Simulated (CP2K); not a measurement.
Two runs for the Cl L₂,₃ edge of 3-chloropyridine. Run A: CP2K XAS_TDP, all-electron GAPW, PBEh(45%), aug-pc-1, TDA, ZORA, spin–orbit coupling. Run B differs in one setting.

First lines with a strength over 0.0003. A:

```
             atom  energy (eV)  states  strength, one atom
Cl1 (bonded to C)       199.40       2              0.0073
                        200.79       2              0.0003
                        200.91       2              0.0049
                        201.80       2              0.0010
                        201.93       2              0.0006
```

B:

```
             atom  energy (eV)  states  strength, one atom
Cl1 (bonded to C)       199.44       2              0.0078
                        200.75       2              0.0003
                        200.96       2              0.0054
                        203.99       2              0.0010
                        204.12       3              0.0006
```

Q: Which was it: the basis, GW2X switched on, the functional?

The basis (basis from aug-pc-1 to pc-1; the lines alone don't name the new value). A basis moves diffuse and continuum lines far more than the leading valence line. The lowest line over the strength cut lies at 199.44 eV, against 199.40 eV (PBEh(45%), aug-pc-1).

What the underlying runs cost (CP2K, PBEh(45%), all-electron, C5H4ClN, 11 atoms), all on 2 threads of Arm Neoverse V1, shared host:

| run | basis | wall time |
| --- | --- | --- |
| core-level spectrum | aug-pc-1 | 1.7 min |
| core-level spectrum (altered settings) | pc-1 | 60 s |

[Banner, clock and machine lines of the logs are left out without a mark of their own.]

[Logs are printed without paths, hosts, clocks, repeated set-up lines and the standing remarks that a program may print on its own settings, such as how far it seeks lower states.]

[Hosts, paths, dates, database ids (printed as entryN), source tags and the programs' standing remarks are cut or masked in the printed files.]
